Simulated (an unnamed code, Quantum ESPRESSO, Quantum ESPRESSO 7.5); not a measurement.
# honeycomb GeS, 1 layer in a field-effect set-up

Wanted: induced charge and band edges of honeycomb GeS, 1 layer beside a charged plate.

Main program and level: Quantum ESPRESSO 7.5; plane-wave DFT, PBE, GBRV ultrasoft pseudopotentials (geometry by the unnamed code with PAW datasets; geometry under PBE).

**1. The starting structure**

The cell holds 2 atoms: 1 S and 1 Ge. Cell: a = 3.490 Å, b = 3.490 Å, c = 23.360 Å, α = 90.0°, β = 90.0°, γ = 120.0°. It derives from GeS. Vacuum lies along c.

This sheet is a model structure: its symmetry is held, and its stability is not tested here.

**2. Relaxation with the unnamed code**

The geometry comes first, from a plane-wave PAW code, so that the later runs on this slab share one structure.

input.yaml reads:

```yaml
crystal:
  lattice:
    - [3.49, 0.0, 0.0]
    - [-1.745, 3.0224286592, 0.0]
    - [0.0, 0.0, 23.36]
  atoms:
    - { symbol: S, position: [0.6666666667, 0.3333333333, 0.470890411] }
    - { symbol: Ge, position: [0.3333333333, 0.6666666667, 0.529109589] }
kpoints:
  mp_grid: { grid: [12, 12, 1] }
hamiltonian:
  xc: pbe
scf:
  occupations: { method: fermi_dirac, width: 0.05 }
  convergence: { dr2_threshold: 1.0e-08 }
efield:
  axis: 3
  dipole_correction: true
  ramp_position: 0.97
  ramp_width: 0.04
relax:
  f_tol: 0.01
  cell: { fix: [c, alpha, beta] }
output:
  write_potential: true
  write_density: true
  volumetric_format: npy
```

Run with:

```bash
> dft run input.yaml --threads 4 --pin off --max-ram 8192MiB --backend cpu --events-out ev --progress --plain --runs-dir out
```

Numbers of over 12 decimals in the logs are rounded to 6 here.

What it wrote:

```text
Warning: relax.cell: scf.convergence.dr2_threshold = 1e-8 eV is looser than the 2e-10 eV advised for a relaxation that steers and ends on the stress (1e-10 eV for each atom of the cell: 2). What an SCF threshold leaves in a stress goes as its square root, and in the free energy as the threshold itself, and one threshold admits the most on a small cell: [figures from the program's tests cut] Set scf.convergence.dr2_threshold to 2e-10 eV or tighter. The threshold is an SCF's pass mark: one that does not reach it within its budget of iterations ends unconverged, or closes short of it on a stop that the run arms, and scf.convergence.dr2_threshold's page says what that costs each kind of run
Engine: dft, aarch64-unknown-linux-gnu
Pseudopotentials: kind: paw
Pseudopotential: S, paw, valence charge 6, recommended cutoff 420 eV (normal), S.paw
Pseudopotential: Ge, paw, valence charge 14, recommended cutoff 420 eV (normal), Ge.paw
Functional definition: PBE
  parameter kappa = 0.804
  parameter beta = 0.066725
  exchange = pbe_x(kappa = kappa, mu = beta*pi^2/3)
  correlation = pbe_c(beta = beta)
Crystal: 2 atoms, lattice volume = 246.408 Å³
Basis set: ecut = 420 eV, 4801 PW (Γ), exchange–correlation on 48×48×320 points (8 copies of the dense FFT grid, shifted against one another)
Bands: 14, of which v1, the nominal top of the filled ones, is band 10 counted from 1 (9 counted from 0)
Symmetry: 6 space group operations
Space group: P3m1 (ITA 156), of the structure as read, at distance tolerance 6.3e-5 Å
k-points: 19 of 144 (time reversal used)
Non-local potential: S, projectors of the file, l = 0: 2, l = 1: 2, l = 2: 2
Non-local potential: Ge, projectors of the file, l = 0: 2, l = 1: 2, l = 2: 3, l = 3: 1
PAW form: soft (Blöchl's): semilocal exchange-correlation on the pseudo side does not see the compensation charge
PAW one-centre angular grid: S, 110 points (default); XC on 64 Gauss nodes
PAW one-centre angular grid: Ge, 590 points (default); XC on 64 Gauss nodes
Initial density: superposition of atomic densities (neutral atoms: chi_scale 0, normalization atom), corrected by the library's trained network
Initial wavefunctions: pseudopotential atomic-orbital guess
Functional: x = pbe(κ = 0.804, μ = 0.219515), c = pbe(β = 0.066725)
SCF iter   1: F=—  HF=-5197.473108 eV  |F-HF|=—  |Δ(HF+E_count)|=         —  Δρ=1.08e-3  dr2=5.65e-3  ethr=1.77e-3  p=0.079 e·Å  D=5.77e-2 V/Å  ΔV_dip=-1.35 eV  dr2_dipole=1.23e-3  V_vac-E_F(+/−)=4.25/5.59 eV  ⟨swp⟩=7.1  Hψ=1809  notcnv=0
efield: sawtooth ramp at fractional position 0.9700 (set: `efield.ramp_position`, or a place that a band, a saddle search or an elastic batch's reference lends), width 0.0400; the density the first Hamiltonian is built on has a dipole p = 0.079 e·Å; the dipole correction subtracts the counter field D = 5.77e-2 V/Å, which shifts the + side's vacuum level by -1.35 eV against the − side's; the planar-averaged density in the ramp window peaks in size at 6.3e-6 e/Å³
preconditioner: auto → none  [insulator: Δε(μ)=2.535 eV  Ē_g=9.871 eV  σ=0.050 eV  W_gap=1.00  n_scr=12 (ndim 8)  ℏωp=7.5 eV  f_vac=0.761  D(μ)=0.00/eV (n_scr^D=0)  ε∞_Penn≈1.6]
SCF iter   2: F=—  HF=-5197.474670 eV  |F-HF|=—  |Δ(HF+E_count)|=   1.56e-3  Δρ=8.84e-4  dr2=9.89e-3  ethr=2.82e-5  p=0.050 e·Å  D=3.64e-2 V/Å  ΔV_dip=-0.85 eV  dr2_dipole=6.94e-4  V_vac-E_F(+/−)=4.52/5.37 eV  ⟨swp⟩=3.2  Hψ=683  notcnv=0
SCF iter   3: F=—  HF=-5197.474860 eV  |F-HF|=—  |Δ(HF+E_count)|=   1.89e-4  Δρ=7.18e-4  dr2=8.29e-3  ethr=2.82e-5  p=0.062 e·Å  D=4.55e-2 V/Å  ΔV_dip=-1.06 eV  dr2_dipole=1.82e-3  V_vac-E_F(+/−)=4.40/5.46 eV  ⟨swp⟩=2.4  Hψ=403  notcnv=0
SCF iter   4: F=—  HF=-5197.473801 eV  |F-HF|=—  |Δ(HF+E_count)|=   1.06e-3  Δρ=2.46e-4  dr2=5.10e-4  ethr=2.82e-5  p=0.051 e·Å  D=3.75e-2 V/Å  ΔV_dip=-0.88 eV  dr2_dipole=1.42e-4  V_vac-E_F(+/−)=4.48/5.35 eV  ⟨swp⟩=1.6  Hψ=286  notcnv=0
SCF iter   5: F=—  HF=-5197.473885 eV  |F-HF|=—  |Δ(HF+E_count)|=   8.35e-5  Δρ=6.87e-5  dr2=2.66e-5  ethr=2.55e-6  p=0.045 e·Å  D=3.33e-2 V/Å  ΔV_dip=-0.78 eV  dr2_dipole=6.10e-6  V_vac-E_F(+/−)=4.52/5.30 eV  ⟨swp⟩=1.6  Hψ=332  notcnv=0
SCF iter   6: F=—  HF=-5197.473845 eV  |F-HF|=—  |Δ(HF+E_count)|=   4.04e-5  Δρ=9.99e-6  dr2=2.30e-7  ethr=1.33e-7  p=0.044 e·Å  D=3.23e-2 V/Å  ΔV_dip=-0.75 eV  dr2_dipole=1.07e-8  V_vac-E_F(+/−)=4.53/5.28 eV  ⟨swp⟩=2.1  Hψ=383  notcnv=0
SCF iter   7: F=—  HF=-5197.473853 eV  |F-HF|=—  |Δ(HF+E_count)|=   8.73e-6  Δρ=2.48e-6  dr2=1.52e-8  ethr=1.15e-9  p=0.044 e·Å  D=3.22e-2 V/Å  ΔV_dip=-0.75 eV  dr2_dipole=5.66e-10  V_vac-E_F(+/−)=4.53/5.28 eV  ⟨swp⟩=2.9  Hψ=504  notcnv=0
SCF iter   8: F=-5197.473853 eV  HF=-5197.473853 eV  |F-HF|=3.10e-9  |Δ(HF+E_count)|=   2.79e-8  Δρ=4.80e-7  dr2=6.72e-10  ethr=5.00e-11  p=0.044 e·Å  D=3.22e-2 V/Å  ΔV_dip=-0.75 eV  dr2_dipole=5.17e-12  V_vac-E_F(+/−)=4.53/5.28 eV  ⟨swp⟩=8.9  Hψ=1526  notcnv=0
SCF 1 converged in 8 iterations: F = -5197.473853 eV  dr2 = 6.72e-10
  greatest PAW one-centre occupation: 0.998 electrons in one spin orbital (limit 2), on the Ge atom at site 1 (counted from 0), in its partial waves of l = 2
relax step   1: F+E_penalty+E_count = -5197.47385330 eV  Δ(F+E_penalty+E_count) = +0.000e0 eV  max|allowed force component| = 5.867e-2 eV/Å  Δτ_max = 0.0000 Å  P = -0.033 GPa  Ω = 246.408 Å³  fix = [c, alpha, beta]  reactions: c -0.052 GPa  (8 SCF iters, accepted)
Crystal: 2 atoms, lattice volume = 246.677 Å³
Initial density: handed on by an earlier stage of this run
Initial wavefunctions: those handed on with the density
iter 1 solved again at ethr=1.06e-6 eV; its pass at ethr=3.10e-3 eV (dr2=2.12e-4 eV) is discarded
SCF iter   1: F=—  HF=-5197.474077 eV  |F-HF|=—  |Δ(HF+E_count)|=         —  Δρ=1.56e-4  dr2=2.18e-4  ethr=1.06e-6  p=0.044 e·Å  D=3.22e-2 V/Å  ΔV_dip=-0.75 eV  dr2_dipole=2.36e-5  V_vac-E_F(+/−)=4.52/5.27 eV  ⟨swp⟩=2.4  Hψ=1593  notcnv=0
efield: sawtooth ramp at fractional position 0.9700 (set: `efield.ramp_position`, or a place that a band, a saddle search or an elastic batch's reference lends), width 0.0400; the density the first Hamiltonian is built on has a dipole p = 0.044 e·Å; the dipole correction subtracts the counter field D = 3.22e-2 V/Å, which shifts the + side's vacuum level by -0.75 eV against the − side's; the planar-averaged density in the ramp window peaks in size at 4.3e-6 e/Å³
preconditioner: auto → none  [insulator: Δε(μ)=2.518 eV  Ē_g=9.917 eV  σ=0.050 eV  W_gap=1.00  n_scr=12 (ndim 8)  ℏωp=7.5 eV  f_vac=0.763  D(μ)=0.00/eV (n_scr^D=0)  ε∞_Penn≈1.6]
[...]
Crystal: 2 atoms, lattice volume = 246.487 Å³
iter 1 solved again at ethr=8.78e-8 eV; its pass at ethr=3.10e-3 eV (dr2=1.76e-5 eV) is discarded
SCF iter   1: F=—  HF=-5197.474071 eV  |F-HF|=—  |Δ(HF+E_count)|=         —  Δρ=5.07e-5  dr2=1.88e-5  ethr=8.78e-8  p=0.043 e·Å  D=3.15e-2 V/Å  ΔV_dip=-0.74 eV  dr2_dipole=1.65e-6  V_vac-E_F(+/−)=4.54/5.27 eV  ⟨swp⟩=3.0  Hψ=1795  notcnv=0
efield: sawtooth ramp at fractional position 0.9700 (set: `efield.ramp_position`, or a place that a band, a saddle search or an elastic batch's reference lends), width 0.0400; the density the first Hamiltonian is built on has a dipole p = 0.043 e·Å; the dipole correction subtracts the counter field D = 3.15e-2 V/Å, which shifts the + side's vacuum level by -0.74 eV against the − side's; the planar-averaged density in the ramp window peaks in size at 4.5e-6 e/Å³
preconditioner: auto → none  [insulator: Δε(μ)=2.518 eV  Ē_g=9.919 eV  σ=0.050 eV  W_gap=1.00  n_scr=12 (ndim 8)  ℏωp=7.5 eV  f_vac=0.763  D(μ)=0.00/eV (n_scr^D=0)  ε∞_Penn≈1.6]
SCF iter   2: F=—  HF=-5197.474002 eV  |F-HF|=—  |Δ(HF+E_count)|=   6.83e-5  Δρ=6.75e-5  dr2=7.32e-5  ethr=8.78e-8  p=0.044 e·Å  D=3.23e-2 V/Å  ΔV_dip=-0.75 eV  dr2_dipole=1.14e-5  V_vac-E_F(+/−)=4.53/5.28 eV  ⟨swp⟩=3.0  Hψ=474  notcnv=0
SCF iter   3: F=—  HF=-5197.473990 eV  |F-HF|=—  |Δ(HF+E_count)|=   1.18e-5  Δρ=2.17e-5  dr2=4.54e-6  ethr=8.78e-8  p=0.043 e·Å  D=3.15e-2 V/Å  ΔV_dip=-0.74 eV  dr2_dipole=5.91e-7  V_vac-E_F(+/−)=4.54/5.27 eV  ⟨swp⟩=2.0  Hψ=318  notcnv=0
SCF iter   4: F=—  HF=-5197.473998 eV  |F-HF|=—  |Δ(HF+E_count)|=   7.73e-6  Δρ=7.44e-6  dr2=8.70e-8  ethr=2.27e-8  p=0.043 e·Å  D=3.17e-2 V/Å  ΔV_dip=-0.74 eV  dr2_dipole=3.42e-9  V_vac-E_F(+/−)=4.53/5.27 eV  ⟨swp⟩=1.6  Hψ=290  notcnv=0
SCF iter   5: F=-5197.473998 eV  HF=-5197.473998 eV  |F-HF|=1.00e-9  |Δ(HF+E_count)|=   5.00e-9  Δρ=1.78e-6  dr2=3.37e-9  ethr=5.00e-11  p=0.043 e·Å  D=3.17e-2 V/Å  ΔV_dip=-0.74 eV  dr2_dipole=4.10e-11  V_vac-E_F(+/−)=4.53/5.27 eV  ⟨swp⟩=7.5  Hψ=1697  notcnv=0
SCF 3 converged in 5 iterations: F = -5197.473998 eV  dr2 = 3.37e-9
relax step   3: F+E_penalty+E_count = -5197.47399818 eV  Δ(F+E_penalty+E_count) = -3.753e-5 eV  max|allowed force component| = 1.394e-3 eV/Å  Δτ_max = 0.0013 Å  P = -0.005 GPa  Ω = 246.487 Å³  energy of the carried Pulay correction = -1.606e-6 eV  fix = [c, alpha, beta]  reactions: c -0.001 GPa  (5 SCF iters, accepted)
Initial wavefunctions: pseudopotential atomic-orbital guess (no wavefunctions were taken with the density)
iter 1 solved again at ethr=4.19e-7 eV; its pass at ethr=3.10e-3 eV (dr2=8.37e-5 eV) is discarded
SCF iter   1: F=—  HF=-5197.474067 eV  |F-HF|=—  |Δ(HF+E_count)|=         —  Δρ=1.67e-6  dr2=3.36e-9  ethr=4.19e-7  p=0.043 e·Å  D=3.17e-2 V/Å  ΔV_dip=-0.74 eV  dr2_dipole=1.45e-12  V_vac-E_F(+/−)=4.53/5.27 eV  ⟨swp⟩=3.3  Hψ=2599  notcnv=0
efield: sawtooth ramp at fractional position 0.9700 (set: `efield.ramp_position`, or a place that a band, a saddle search or an elastic batch's reference lends), width 0.0400; the density the first Hamiltonian is built on has a dipole p = 0.043 e·Å; the dipole correction subtracts the counter field D = 3.17e-2 V/Å, which shifts the + side's vacuum level by -0.74 eV against the − side's; the planar-averaged density in the ramp window peaks in size at 4.5e-6 e/Å³
eigensolver tolerance schedule: the retry pair's looser diagonalisation over-reported the residual by 24885.86 of it (diagonalisation noise at an unbounded share of the residual, at the tolerance the schedule requests for it); recorded, not acted on — ethr = c·dr2/N_el stays at c = 1.0e-1
preconditioner: auto → none  [insulator: Δε(μ)=2.519 eV  Ē_g=9.918 eV  σ=0.050 eV  W_gap=1.00  n_scr=12 (ndim 8)  ℏωp=7.5 eV  f_vac=0.763  D(μ)=0.00/eV (n_scr^D=0)  ε∞_Penn≈1.6]
SCF iter   2: F=—  HF=-5197.474000 eV  |F-HF|=—  |Δ(HF+E_count)|=   6.71e-5  Δρ=1.33e-6  dr2=1.89e-9  ethr=1.68e-11  p=0.043 e·Å  D=3.17e-2 V/Å  ΔV_dip=-0.74 eV  dr2_dipole=5.41e-11  V_vac-E_F(+/−)=4.53/5.27 eV  ⟨swp⟩=14.3  Hψ=2330  notcnv=0
SCF iter   3: F=-5197.474000 eV  HF=-5197.474000 eV  |F-HF|=5.47e-10  |Δ(HF+E_count)|=  3.11e-10  Δρ=7.33e-7  dr2=1.19e-9  ethr=9.46e-12  p=0.043 e·Å  D=3.17e-2 V/Å  ΔV_dip=-0.74 eV  dr2_dipole=1.20e-10  V_vac-E_F(+/−)=4.53/5.27 eV  ⟨swp⟩=5.5  Hψ=1457  notcnv=0
SCF 4 converged in 3 iterations: F = -5197.474000 eV  dr2 = 1.19e-9
relax step   4: F+E_penalty+E_count = -5197.47400028 eV  Δ(F+E_penalty+E_count) = -2.106e-6 eV  max|allowed force component| = 1.406e-3 eV/Å  Δτ_max = 0.0000 Å  P = -0.005 GPa  Ω = 246.487 Å³  fix = [c, alpha, beta]  reactions: c -0.001 GPa  stress off target by 6.39e-3 GPa on what of the cell is left free  SCF on the basis re-selected at this cell (its energy is not comparable with the rows above)  (3 SCF iters)
basis re-selected at this cell: Δ(F+E_penalty+E_count) = -2.106e-6 eV, ΔP = -0.000 GPa vs the last step (what re-selecting the basis moved, of the pressure what is left beyond the Pulay correction that the steps carried, after the strain that the cell walked since its last selection, with what the two solves' SCF thresholds leave and, on support functions, any second-order correction that the steps lacked; it is no m [...]
SCF converged after 3 iterations
Free energy (F): -5197.474000 eV
Harris-Foulkes:  -5197.474000 eV  (|F-HF|=5.47e-10)
Internal energy: -5197.474000 eV  (E = F + TS)
E sigma→0 (E₀):  -5197.474000 eV
Fermi energy:    -2.754507 eV
Dipole field:    D = 0.031649 V/Å  (p = 0.043111 e·Å, saw-weighted, corrected)
Work function:   Φ+ = 4.5339 eV   Φ− = 5.2732 eV
Levels:          The Fermi level and band energies are counted from a zero that moves with the ramp; work functions are not
--- Per-component energies (eV) ---
  E_band       = -363.328135
  E_kinetic    = 215.164170
  E_local      = -12948.053146  (includes V_loc(G=0)·N_el)
  E_nonlocal   = 443.740562
  E_hartree    = 6193.442334
  E_xc         = -171.575293
  E_vxc        = -150.286034  (∫ρ·V_xc dr)
  E_paw        = -2616.139483  (= ΣΔE_a)
  E_vpaw       = -310.459403  (= ΣTr[D̂ρ^β])
  E_aug_tail   = 0.000313  (compensation charges beyond the density's cutoff)
  E_efield     = 0.000682  (sawtooth field / dipole correction)
  E_vefield    = -0.318022  (∫n·V_field dr)
  E_ewald      = 3685.945860
  E_smearing   = -0.000000  (= −TS)
  E_closure    = -0.000000  (closes the sum)
  Σ components = -5197.474000   (vs F -5197.474000, Δ=0.00e0)
--- Forces (eV/Å), atoms counted from 1 ---
  atom   1  S      0.00000000     0.00000000     0.00140658
  atom   2  Ge     0.00000000    -0.00000000    -0.00140627
  max |Σ_I F_I| component: 3.08e-7 eV/Å
--- Stress (GPa, compression-positive) ---
       -0.006390      -0.000000       0.000000
       -0.000000      -0.006390       0.000000
        0.000000       0.000000      -0.001160
  P = ⅓ Tr σ = -0.0046 GPa (-0.046 kbar)
--- Band table (eV; the first three rows and the last of 19) ---
  k-point 0: bands = [... 6 lower, -10.2003, -4.4287, -4.4287, -4.3187, -0.9926, 1.1587, 1.1587, 1.4654]
  k-point 1: bands = [... 6 lower, -10.1662, -5.0282, -4.5527, -4.2229, -0.6390, 0.9151, 1.2812, 1.6074]
  k-point 2: bands = [... 6 lower, -10.1060, -6.0805, -4.8579, -4.1135, -0.6218, 0.9196, 1.5246, 2.0025]
  k-point 18: bands = [... 6 lower, -11.2498, -8.0195, -6.2078, -4.7300, -1.3426, 0.8504, 1.8189, 5.0029]
--- Relaxed structure (3 steps of the walk, 3 accepted, 1 SCFs on fresh bases) ---
  F+E_penalty+E_count = -5197.47400028 eV   max|allowed force component| = 1.406e-3 eV/Å   (the final SCF, on the basis selected at the relaxed cell)
  cell:  # Å, volume = 246.4868 Å³
    - [3.490560, 0, 0]
    - [-1.745280, 3.022913, 0]
    - [0, 0, 23.36]
  atoms:
    - { symbol: S, position: [0.666667, 0.333333, 0.471000] }
    - { symbol: Ge, position: [0.333333, 0.666667, 0.529000] }
```

Wall time 5.1 s (4 threads of Arm Neoverse V2, shared host); peak memory 0.49 GiB.

Little changed from the start: no atom moved by 0.005 Å and no cell edge by 0.1 %.

This step gave:

```
free energy                                                      : -5197.4740 eV
Fermi energy                                                     : -2.755 eV
gap by band count                                                : 2.519 eV
symmetry operations                                              : 6
dipole along the normal                                          : 0.04311 e·Å
vacuum level at the upper face over a Fermi level inside the gap : 4.534 eV
vacuum level at the lower face over a Fermi level inside the gap : 5.273 eV
```

(Part 1 of 7 ends here.)

[Logs are printed without paths, hosts, clocks, repeated set-up lines and the standing remarks that a program may print on its own settings, such as how far it seeks lower states.]

[Hosts, paths, dates, database ids (printed as entryN), source tags and the programs' standing remarks are cut or masked in the printed files.]

[Maps of the electrostatic potential energy from the unnamed code leave out the sawtooth potential of an applied field or a dipole correction, so their vacuum need not be flat; planar profiles and work functions include it.]
